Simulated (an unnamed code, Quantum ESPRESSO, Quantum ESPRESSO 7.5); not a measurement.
## Screening and band shifts of honeycomb BeS, 1 layer

How does honeycomb BeS, 1 layer respond to a gate-like field without added charge?

Program: Quantum ESPRESSO 7.5. Level of theory: plane-wave DFT, PBE, GBRV ultrasoft pseudopotentials (geometry and cross-check by the unnamed code with PAW datasets; geometry under PBE). Results are calculated unless marked as measured.

**1. The starting structure**

The cell holds 2 atoms: 1 S and 1 Be. Cell: a = 3.460 Å, b = 3.460 Å, c = 17.000 Å, α = 90.0°, β = 90.0°, γ = 120.0°. It derives from BeS. Vacuum lies along c.

This sheet is a model structure: its symmetry is held, and its stability is not tested here.

**2. Geometry from the unnamed code**

The geometry comes first, from a plane-wave PAW code, so that the later runs on this slab share one structure.

input.yaml

```yaml
crystal:
  lattice:
    - [3.46, 0.0, 0.0]
    - [-1.73, 2.9964478971, 0.0]
    - [0.0, 0.0, 17.0]
  atoms:
    - { symbol: S, position: [0.6666666667, 0.3333333333, 0.5] }
    - { symbol: Be, position: [0.3333333333, 0.6666666667, 0.5] }
kpoints:
  mp_grid: { grid: [12, 12, 1] }
hamiltonian:
  xc: pbe
scf:
  occupations: { method: fermi_dirac, width: 0.05 }
  convergence: { dr2_threshold: 1.0e-08 }
efield:
  axis: 3
  dipole_correction: true
  ramp_position: 0.97
  ramp_width: 0.04
relax:
  f_tol: 0.01
  cell: { fix: [c, alpha, beta] }
output:
  write_potential: true
  write_density: true
  volumetric_format: npy
```

Started as:

```bash
> dft run input.yaml --threads 2 --pin off --max-ram 4096MiB --backend cpu --events-out ev --progress --plain --runs-dir out
```

Numbers of over 12 decimals in the logs are rounded to 6 here.

Log:

```text
Warning: relax.cell: scf.convergence.dr2_threshold = 1e-8 eV is looser than the 2e-10 eV advised for a relaxation that steers and ends on the stress (1e-10 eV for each atom of the cell: 2). What an SCF threshold leaves in a stress goes as its square root, and in the free energy as the threshold itself, and one threshold admits the most on a small cell: [figures from the program's tests cut] Set scf.convergence.dr2_threshold to 2e-10 eV or tighter. The threshold is an SCF's pass mark: one that does not reach it within its budget of iterations ends unconverged, or closes short of it on a stop that the run arms, and scf.convergence.dr2_threshold's page says what that costs each kind of run
Engine: dft, aarch64-unknown-linux-gnu
Pseudopotentials: kind: paw
Pseudopotential: S, paw, valence charge 6, recommended cutoff 420 eV (normal), S.paw
Pseudopotential: Be, paw, valence charge 2, recommended cutoff 420 eV (normal), Be.paw
Functional definition: PBE
  parameter kappa = 0.804
  parameter beta = 0.066725
  exchange = pbe_x(kappa = kappa, mu = beta*pi^2/3)
  correlation = pbe_c(beta = beta)
Crystal: 2 atoms, lattice volume = 176.251 Å³
Basis set: ecut = 420 eV, 3423 PW (Γ), exchange–correlation on 48×48×240 points (8 copies of the dense FFT grid, shifted against one another)
Bands: 8, of which v1, the nominal top of the filled ones, is band 4 counted from 1 (3 counted from 0)
Symmetry: 6 space group operations
k-points: 19 of 144 (time reversal used)
Non-local potential: S, projectors of the file, l = 0: 2, l = 1: 2, l = 2: 2
Non-local potential: Be, projectors of the file, l = 0: 2, l = 1: 2, l = 2: 1
PAW form: soft (Blöchl's): semilocal exchange-correlation on the pseudo side does not see the compensation charge
PAW one-centre angular grid: S, 110 points (default); XC on 64 Gauss nodes
PAW one-centre angular grid: Be, 110 points (default); XC on 64 Gauss nodes
Initial density: superposition of atomic densities (neutral atoms: chi_scale 0, normalization atom), corrected by the library's trained network
Initial wavefunctions: pseudopotential atomic-orbital guess
Functional: x = pbe(κ = 0.804, μ = 0.219515), c = pbe(β = 0.066725)
SCF iter   1: F=—  HF=-996.560990 eV  |F-HF|=—  |Δ(HF+E_count)|=         —  Δρ=8.79e-4  dr2=6.51e-3  ethr=1.77e-3  p=-0.000 e·Å  D=-1.77e-4 V/Å  ΔV_dip=0.00 eV  dr2_dipole=3.81e-8  V_vac-E_F(+/−)=3.72/3.72 eV  ⟨swp⟩=8.4  Hψ=1555  notcnv=0
efield: sawtooth ramp at fractional position 0.9700 (set: `efield.ramp_position`, or a place that a band, a saddle search or an elastic batch's reference lends), width 0.0400; the density the first Hamiltonian is built on has a dipole p = -0.000 e·Å; the dipole correction subtracts the counter field D = -1.77e-4 V/Å, which shifts the + side's vacuum level by +0.00 eV against the − side's; the planar-averaged density in the ramp window peaks in size at 2.8e-5 e/Å³
preconditioner: auto → none  [insulator: Δε(μ)=4.430 eV  Ē_g=11.247 eV  σ=0.050 eV  W_gap=1.00  n_scr=8 (ndim 8)  ℏωp=7.9 eV  f_vac=0.729  D(μ)=0.00/eV (n_scr^D=0)  ε∞_Penn≈1.5]
SCF iter   2: F=—  HF=-996.557427 eV  |F-HF|=—  |Δ(HF+E_count)|=   3.56e-3  Δρ=4.31e-4  dr2=9.14e-4  ethr=8.14e-5  p=-0.000 e·Å  D=-3.71e-5 V/Å  ΔV_dip=0.00 eV  dr2_dipole=1.26e-9  V_vac-E_F(+/−)=4.00/3.99 eV  ⟨swp⟩=2.9  Hψ=433  notcnv=0
SCF iter   3: F=—  HF=-996.557035 eV  |F-HF|=—  |Δ(HF+E_count)|=   3.93e-4  Δρ=1.26e-4  dr2=4.14e-5  ethr=1.14e-5  p=-0.000 e·Å  D=-9.72e-5 V/Å  ΔV_dip=0.00 eV  dr2_dipole=4.76e-8  V_vac-E_F(+/−)=4.16/4.16 eV  ⟨swp⟩=2.0  Hψ=249  notcnv=0
SCF iter   4: F=—  HF=-996.557041 eV  |F-HF|=—  |Δ(HF+E_count)|=   6.56e-6  Δρ=6.49e-5  dr2=1.28e-5  ethr=5.17e-7  p=0.000 e·Å  D=1.68e-4 V/Å  ΔV_dip=-0.00 eV  dr2_dipole=1.78e-7  V_vac-E_F(+/−)=4.19/4.19 eV  ⟨swp⟩=2.0  Hψ=298  notcnv=0
SCF iter   5: F=—  HF=-996.557045 eV  |F-HF|=—  |Δ(HF+E_count)|=   3.26e-6  Δρ=1.37e-5  dr2=5.20e-7  ethr=1.59e-7  p=-0.000 e·Å  D=-9.28e-5 V/Å  ΔV_dip=0.00 eV  dr2_dipole=5.30e-8  V_vac-E_F(+/−)=4.19/4.19 eV  ⟨swp⟩=2.0  Hψ=243  notcnv=0
SCF iter   6: F=—  HF=-996.557054 eV  |F-HF|=—  |Δ(HF+E_count)|=   9.25e-6  Δρ=8.24e-6  dr2=4.65e-7  ethr=6.49e-9  p=0.000 e·Å  D=1.08e-4 V/Å  ΔV_dip=-0.00 eV  dr2_dipole=7.44e-8  V_vac-E_F(+/−)=4.19/4.20 eV  ⟨swp⟩=2.2  Hψ=249  notcnv=0
SCF iter   7: F=—  HF=-996.557054 eV  |F-HF|=—  |Δ(HF+E_count)|=   3.87e-7  Δρ=2.67e-6  dr2=3.55e-8  ethr=5.81e-9  p=0.000 e·Å  D=2.85e-5 V/Å  ΔV_dip=-0.00 eV  dr2_dipole=4.99e-9  V_vac-E_F(+/−)=4.19/4.19 eV  ⟨swp⟩=2.6  Hψ=195  notcnv=0
SCF iter   8: F=-996.557054 eV  HF=-996.557054 eV  |F-HF|=2.05e-10  |Δ(HF+E_count)|=   3.21e-8  Δρ=3.97e-7  dr2=7.59e-10  ethr=1.25e-10  p=0.000 e·Å  D=4.13e-6 V/Å  ΔV_dip=-0.00 eV  dr2_dipole=1.07e-10  V_vac-E_F(+/−)=4.19/4.19 eV  ⟨swp⟩=8.7  Hψ=772  notcnv=0
SCF 1 converged in 8 iterations: F = -996.557054 eV  dr2 = 7.59e-10
  greatest PAW one-centre occupation: 0.847 electrons in one spin orbital (limit 2), on the S atom at site 0 (counted from 0), in its partial waves of l = 0
relax step   1: F+E_penalty+E_count = -996.55705442 eV  Δ(F+E_penalty+E_count) = +0.000e0 eV  max|allowed force component| = 8.699e-6 eV/Å  Δτ_max = 0.0000 Å  P = -0.069 GPa  Ω = 176.251 Å³  fix = [c, alpha, beta]  reactions: c -0.000 GPa  (8 SCF iters, accepted)
Crystal: 2 atoms, lattice volume = 175.990 Å³
Initial density: handed on by an earlier stage of this run
Initial wavefunctions: those handed on with the density
iter 1 solved again at ethr=1.52e-7 eV; its pass at ethr=3.10e-3 eV (dr2=1.22e-5 eV) is discarded
SCF iter   1: F=—  HF=-996.557211 eV  |F-HF|=—  |Δ(HF+E_count)|=         —  Δρ=6.98e-5  dr2=1.32e-5  ethr=1.52e-7  p=0.000 e·Å  D=4.13e-6 V/Å  ΔV_dip=-0.00 eV  dr2_dipole=1.24e-10  V_vac-E_F(+/−)=4.20/4.20 eV  ⟨swp⟩=2.4  Hψ=1449  notcnv=0
efield: sawtooth ramp at fractional position 0.9700 (set: `efield.ramp_position`, or a place that a band, a saddle search or an elastic batch's reference lends), width 0.0400; the density the first Hamiltonian is built on has a dipole p = 0.000 e·Å; the dipole correction subtracts the counter field D = 4.13e-6 V/Å, which shifts the + side's vacuum level by -0.00 eV against the − side's; the planar-averaged density in the ramp window peaks in size at 6.4e-8 e/Å³
preconditioner: auto → none  [insulator: Δε(μ)=4.475 eV  Ē_g=11.369 eV  σ=0.050 eV  W_gap=1.00  n_scr=8 (ndim 8)  ℏωp=7.9 eV  f_vac=0.722  D(μ)=0.00/eV (n_scr^D=0)  ε∞_Penn≈1.5]
[...]
Crystal: 2 atoms, lattice volume = 175.676 Å³
Basis set: ecut = 420 eV, 3405 PW (Γ), exchange–correlation on 48×48×240 points (8 copies of the dense FFT grid, shifted against one another)
iter 1 solved again at ethr=2.21e-7 eV; its pass at ethr=3.10e-3 eV (dr2=1.77e-5 eV) is discarded
SCF iter   1: F=—  HF=-996.557275 eV  |F-HF|=—  |Δ(HF+E_count)|=         —  Δρ=8.43e-5  dr2=1.92e-5  ethr=2.21e-7  p=0.000 e·Å  D=4.27e-6 V/Å  ΔV_dip=-0.00 eV  dr2_dipole=1.71e-10  V_vac-E_F(+/−)=4.20/4.20 eV  ⟨swp⟩=2.5  Hψ=1441  notcnv=0
efield: sawtooth ramp at fractional position 0.9700 (set: `efield.ramp_position`, or a place that a band, a saddle search or an elastic batch's reference lends), width 0.0400; the density the first Hamiltonian is built on has a dipole p = 0.000 e·Å; the dipole correction subtracts the counter field D = 4.27e-6 V/Å, which shifts the + side's vacuum level by -0.00 eV against the − side's; the planar-averaged density in the ramp window peaks in size at 6.4e-8 e/Å³
preconditioner: auto → none  [insulator: Δε(μ)=4.475 eV  Ē_g=11.378 eV  σ=0.050 eV  W_gap=1.00  n_scr=8 (ndim 8)  ℏωp=7.9 eV  f_vac=0.722  D(μ)=0.00/eV (n_scr^D=0)  ε∞_Penn≈1.5]
SCF iter   2: F=—  HF=-996.557244 eV  |F-HF|=—  |Δ(HF+E_count)|=   3.12e-5  Δρ=2.72e-5  dr2=1.86e-6  ethr=2.21e-7  p=-0.000 e·Å  D=-5.12e-6 V/Å  ΔV_dip=0.00 eV  dr2_dipole=1.03e-10  V_vac-E_F(+/−)=4.20/4.20 eV  ⟨swp⟩=2.0  Hψ=228  notcnv=0
SCF iter   3: F=—  HF=-996.557247 eV  |F-HF|=—  |Δ(HF+E_count)|=   3.68e-6  Δρ=3.27e-6  dr2=1.64e-8  ethr=2.32e-8  p=0.000 e·Å  D=8.75e-6 V/Å  ΔV_dip=-0.00 eV  dr2_dipole=6.37e-10  V_vac-E_F(+/−)=4.19/4.19 eV  ⟨swp⟩=2.6  Hψ=223  notcnv=0
SCF iter   4: F=—  HF=-996.557247 eV  |F-HF|=—  |Δ(HF+E_count)|=   1.23e-8  Δρ=1.67e-6  dr2=2.16e-8  ethr=1.25e-10  p=-0.000 e·Å  D=-2.44e-5 V/Å  ΔV_dip=0.00 eV  dr2_dipole=3.40e-9  V_vac-E_F(+/−)=4.19/4.19 eV  ⟨swp⟩=9.1  Hψ=807  notcnv=0
SCF iter   5: F=-996.557247 eV  HF=-996.557247 eV  |F-HF|=1.22e-9  |Δ(HF+E_count)|=   5.34e-9  Δρ=4.94e-7  dr2=1.34e-9  ethr=1.25e-10  p=0.000 e·Å  D=3.97e-6 V/Å  ΔV_dip=-0.00 eV  dr2_dipole=1.68e-10  V_vac-E_F(+/−)=4.19/4.19 eV  ⟨swp⟩=6.7  Hψ=825  notcnv=0
SCF 3 converged in 5 iterations: F = -996.557247 eV  dr2 = 1.34e-9
relax step   3: F+E_penalty+E_count = -996.55724743 eV  Δ(F+E_penalty+E_count) = -5.889e-5 eV  max|allowed force component| = 1.468e-6 eV/Å  Δτ_max = 0.0000 Å  P = +0.000 GPa  Ω = 175.676 Å³  energy of the carried Pulay correction = +6.322e-6 eV  fix = [c, alpha, beta]  reactions: c +0.000 GPa  (5 SCF iters, accepted)
Initial wavefunctions: pseudopotential atomic-orbital guess (no wavefunctions were taken with the density)
iter 1 solved again at ethr=1.41e-5 eV; its pass at ethr=3.10e-3 eV (dr2=1.13e-3 eV) is discarded
SCF iter   1: F=—  HF=-996.557275 eV  |F-HF|=—  |Δ(HF+E_count)|=         —  Δρ=2.40e-6  dr2=6.85e-9  ethr=1.41e-5  p=0.000 e·Å  D=3.97e-6 V/Å  ΔV_dip=-0.00 eV  dr2_dipole=1.60e-10  V_vac-E_F(+/−)=4.19/4.19 eV  ⟨swp⟩=2.4  Hψ=1950  notcnv=0
efield: sawtooth ramp at fractional position 0.9700 (set: `efield.ramp_position`, or a place that a band, a saddle search or an elastic batch's reference lends), width 0.0400; the density the first Hamiltonian is built on has a dipole p = 0.000 e·Å; the dipole correction subtracts the counter field D = 3.97e-6 V/Å, which shifts the + side's vacuum level by -0.00 eV against the − side's; the planar-averaged density in the ramp window peaks in size at 6.4e-8 e/Å³
eigensolver tolerance schedule: the retry pair's looser diagonalisation over-reported the residual by 164853.18 of it (diagonalisation noise at an unbounded share of the residual, at the tolerance the schedule requests for it); recorded, not acted on — ethr = c·dr2/N_el stays at c = 1.0e-1
preconditioner: auto → none  [insulator: Δε(μ)=4.476 eV  Ē_g=11.374 eV  σ=0.050 eV  W_gap=1.00  n_scr=8 (ndim 8)  ℏωp=7.9 eV  f_vac=0.722  D(μ)=0.00/eV (n_scr^D=0)  ε∞_Penn≈1.5]
SCF iter   2: F=—  HF=-996.557242 eV  |F-HF|=—  |Δ(HF+E_count)|=   3.29e-5  Δρ=1.34e-6  dr2=3.11e-9  ethr=8.56e-11  p=-0.000 e·Å  D=-5.10e-6 V/Å  ΔV_dip=0.00 eV  dr2_dipole=9.43e-11  V_vac-E_F(+/−)=4.19/4.19 eV  ⟨swp⟩=13.4  Hψ=1365  notcnv=0
SCF iter   3: F=-996.557242 eV  HF=-996.557242 eV  |F-HF|=1.01e-10  |Δ(HF+E_count)|=  6.77e-10  Δρ=7.59e-7  dr2=6.18e-10  ethr=3.89e-11  p=-0.000 e·Å  D=-1.03e-6 V/Å  ΔV_dip=0.00 eV  dr2_dipole=2.42e-13  V_vac-E_F(+/−)=4.19/4.19 eV  ⟨swp⟩=5.9  Hψ=782  notcnv=0
SCF 4 converged in 3 iterations: F = -996.557242 eV  dr2 = 6.18e-10
relax step   4: F+E_penalty+E_count = -996.55724228 eV  Δ(F+E_penalty+E_count) = +5.141e-6 eV  max|allowed force component| = 8.950e-6 eV/Å  Δτ_max = 0.0000 Å  P = +0.000 GPa  Ω = 175.676 Å³  fix = [c, alpha, beta]  reactions: c -0.000 GPa  stress off target by 2.89e-4 GPa on what of the cell is left free  SCF on the basis re-selected at this cell (its energy is not comparable with the rows above)  (3 SCF iters)
basis re-selected at this cell: Δ(F+E_penalty+E_count) = +5.141e-6 eV, ΔP = -0.000 GPa vs the last step (what re-selecting the basis moved, of the pressure what is left beyond the Pulay correction that the steps carried, after the strain that the cell walked since its last selection, with what the two solves' SCF thresholds leave and, on support functions, any second-order correction that the steps lacked; it is no m [...]
SCF converged after 3 iterations
Free energy (F): -996.557242 eV
Harris-Foulkes:  -996.557242 eV  (|F-HF|=1.01e-10)
Internal energy: -996.557242 eV  (E = F + TS)
E sigma→0 (E₀):  -996.557242 eV
Fermi energy:    -2.365808 eV
Dipole field:    D = -0.000002 V/Å  (p = -0.000002 e·Å, saw-weighted, corrected)
Work function:   Φ+ = 4.1942 eV   Φ− = 4.1942 eV
Levels:          The Fermi level and band energies are counted from a zero that moves with the ramp; work functions are not
--- Per-component energies (eV) ---
  E_band       = -72.010784
  E_kinetic    = 126.800832
  E_local      = -1372.890811  (includes V_loc(G=0)·N_el)
  E_nonlocal   = 33.017636
  E_hartree    = 627.478003
  E_xc         = -116.329959
  E_vxc        = -107.410668  (∫ρ·V_xc dr)
  E_paw        = -660.017165  (= ΣΔE_a)
  E_vpaw       = -6.483827  (= ΣTr[D̂ρ^β])
  E_aug_tail   = 0.000001  (compensation charges beyond the density's cutoff)
  E_efield     = 0.000000  (sawtooth field / dipole correction)
  E_vefield    = 0.000002  (∫n·V_field dr)
  E_ewald      = 365.384220
  E_smearing   = -0.000000  (= −TS)
  E_closure    = 0.000000  (closes the sum)
  Σ components = -996.557242   (vs F -996.557242, Δ=0.00e0)
--- Forces (eV/Å), atoms counted from 1 ---
  atom   1  S      0.00000000    -0.00000000    -0.00000849
  atom   2  Be     0.00000000    -0.00000000     0.00000941
  max |Σ_I F_I| component: 9.26e-7 eV/Å
--- Stress (GPa, compression-positive) ---
        0.000289       0.000000       0.000000
        0.000000       0.000289      -0.000000
        0.000000      -0.000000      -0.000019
  P = ⅓ Tr σ = 0.0002 GPa (0.002 kbar)
--- Band table (eV; the first three rows and the last of 19) ---
  k-point 0: bands = ["-16.7550", "-6.6470", "-5.1508", "-5.1508", "0.3913", "1.6312", "1.9375", "1.9724"]
  k-point 1: bands = ["-16.6998", "-6.5647", "-5.5088", "-5.2786", "0.5528", "1.7248", "1.8041", "2.1744"]
  k-point 2: bands = ["-16.5415", "-6.3594", "-6.3244", "-5.5915", "0.8868", "1.7048", "1.9537", "2.5712"]
  k-point 18: bands = ["-15.5655", "-8.4242", "-8.2795", "-4.5947", "0.0139", "3.4885", "4.8247", "5.0997"]
--- Relaxed structure (3 steps of the walk, 3 accepted, 1 SCFs on fresh bases) ---
  F+E_penalty+E_count = -996.55724228 eV   max|allowed force component| = 8.950e-6 eV/Å   (the final SCF, on the basis selected at the relaxed cell)
  cell:  # Å, volume = 175.6763 Å³
    - [3.454354, -2.0895724271439263e-19, 0]
    - [-1.727177, 2.991558, 0]
    - [0, 0, 17.0]
  atoms:
    - { symbol: S, position: [0.666667, 0.333333, 0.500000] }
    - { symbol: Be, position: [0.333333, 0.666667, 0.500000] }
```

Wall time 6.3 s (2 threads of Arm Neoverse V1, shared host); peak memory 0.39 GiB; 12 s of CPU time.

Relaxation path:

| step | energy less that of the first step (eV) | largest force component (eV/Å) | pressure (GPa) | volume (Å³) |
| --- | --- | --- | --- | --- |
| 1 | 0.0000 | 0.0000 | -0.07 | 176.25 |
| 2 | -0.0001 | 0.0000 | -0.04 | 175.99 |
| 3 | -0.0002 | 0.0000 | 0.00 | 175.68 |
| 4* | -0.0002 | 0.0000 | 0.00 | 175.68 |

Relaxation steps marked * repeat the geometry before them on a plane-wave basis chosen anew for their cell, so energy and pressure can jump there.

Forces are held to the 6 operations that the run works with; a distortion that breaks them can't arise in this run.

| cell as run | before | after | change |
| --- | --- | --- | --- |
| a (Å) | 3.460 | 3.454 | -0.2 % |
| b (Å) | 3.460 | 3.454 | -0.2 % |

The relaxed structure:

```
S Be
1.0
     3.45435    0.00000    0.00000
    -1.72718    2.99156    0.00000
     0.00000    0.00000   17.00000
S Be
1 1
Cartesian
  1.7272 0.9972 8.5000
  0.0000 1.9944 8.5000
```

Numbers from this step:

```
free energy                                                      : -996.5572 eV
Fermi energy                                                     : -2.366 eV
gap by band count                                                : 4.476 eV
symmetry operations                                              : 6
dipole along the normal                                          : -1.68e-6 e·Å
vacuum level at the upper face over a Fermi level inside the gap : 4.194 eV
vacuum level at the lower face over a Fermi level inside the gap : 4.194 eV
```

(Part 1 of 6 ends here.)

[Logs are printed without paths, hosts, clocks, repeated set-up lines and the standing remarks that a program may print on its own settings, such as how far it seeks lower states.]

[Hosts, paths, dates, database ids (printed as entryN), source tags and the programs' standing remarks are cut or masked in the printed files.]

[Maps of the electrostatic potential energy from the unnamed code leave out the sawtooth potential of an applied field or a dipole correction, so their vacuum need not be flat; planar profiles and work functions include it.]
